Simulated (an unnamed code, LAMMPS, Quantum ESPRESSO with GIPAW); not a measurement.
# Al8Ba3O15: 27Al MQMAS, from peak positions to sites

The model is an aluminate glass of 26 atoms, Al8Ba3O15, relaxed by DFT; shifts by GIPAW (PBE, against aqueous Al3+), field gradients by PAW. The triple-quantum MAS spectrum is simulated at 20 T (222.1 MHz, spin 5/2), sheared, with both axes in ppm so that δ_F1 = δ_iso − (10/17) δ_QIS and the centre of gravity δ_F2 = δ_iso + δ_QIS.

| ridge | atoms | δ_F1 (ppm) | δ_F2 (ppm) |
| --- | --- | --- | --- |
| 1 | 1 | 104.35 | 82.01 |
| 2 | 1 | 95.52 | 88.70 |
| 3 | 1 | 92.93 | 82.93 |
| 4 | 1 | 91.55 | 74.22 |
| 5 | 1 | 91.34 | 69.14 |
| 6 | 1 | 86.35 | 71.79 |
| 7 | 1 | 85.15 | 73.88 |
| 8 | 1 | 84.36 | 77.66 |

**Question.** Find δ_iso and P_Q for each ridge.

δ_iso = (17 δ_F1 + 10 δ_F2) / 27 and δ_QIS = (17/27)(δ_F2 − δ_F1) = −6000 (P_Q/ν0)² ppm, with P_Q = |C_Q| (1 + η²/3)^½.

| ridge | δ_iso (ppm) | P_Q (MHz) | surroundings in the model | mean bond (Å) | bridge angle (°) |
| --- | --- | --- | --- | --- | --- |
| 1 | 96.1 | 10.75 | Al[4] | 1.754 | 113 |
| 2 | 93.0 | 5.94 | Al[4] | 1.749 | 128 |
| 3 | 89.2 | 7.19 | Al[4] | 1.770 | 136 |
| 4 | 85.1 | 9.47 | Al[4] | 1.766 | 135 |
| 5 | 83.1 | 10.72 | Al[4] | 1.765 | 127 |
| 6 | 81.0 | 8.68 | Al[4] | 1.784 | 117 |
| 7 | 81.0 | 7.64 | Al[4] | 1.771 | 133 |
| 8 | 81.9 | 5.89 | Al[4] | 1.772 | 136 |

The last columns come from the model and can't be read from the spectrum alone. Sites with P_Q over about 8 MHz are hard to excite and would be weak in a measured spectrum. Over the 8 sites of class Al[4], δ_iso falls with the mean bond length, by 4.4 ppm for each 0.01 Å (correlation -0.83; few points, so a rough guide). A cell this small, quenched at 20 K/ps, samples local units but gives no reliable shares of them. Strain and the lack of motion tend to raise the couplings of tetrahedral and modifier sites above measured ones. The cell's shape was held, which leaves principal stresses that differ by up to 6.5 GPa. In tests on four oxide crystals this set-up gave field gradients 4 to 9 % above those of a second PAW code at oxygen, and 6 % below at Al in corundum. The cell is left under a pressure of 6.7 GPa by the relaxation at fixed volume, which shifts bonds, angles and the values that follow them. Spin-orbit coupling is missing, which matters for the heavy atoms and their light neighbours. The response used a single k-point, (¼, ¼, ¼). In tests on three oxide cells of about 25 atoms that left errors of 1 to 3.5 ppm on Si and Al, under 1 ppm on B, Li and H and 5 to 12 ppm on O (r.m.s., against a shifted 2×2×2 mesh); other nuclei were not tested. Spans missed by up to 10 ppm on Si and Al and by tens of ppm on O, so none are given for anions. The reference line of 27Al has a scatter of 4.1 ppm.

Measured cost of this study's runs, whether or not they are used above (Ba3Al8O15, 26 atoms), on shared hosts:

| program | run | level | k-mesh | cutoff | hardware | wall time |
| --- | --- | --- | --- | --- | --- | --- |
| unnamed code | relaxation of atoms | PBE | 2×2×2 | 420 eV | 4 threads of Arm Neoverse V1 | 37 s |
| unnamed code | SCF and fields at the nuclei | PBE | 2×2×2 | 420 eV | 2 threads of Intel Xeon at 2.30GHz | 8.8 s |

Each time is that of one step. Some steps read the files of earlier runs, which need not all be listed here.

[Hosts, paths, dates, database ids (printed as entryN), source tags and the programs' standing remarks are cut or masked in the printed files.]

[Where a shifted k mesh is named, it is that of the shielding runs; field gradients and relaxations by the unnamed code can have run on the unshifted mesh.]

[This study's Quantum ESPRESSO runs used a patched development version (8.0dev).]
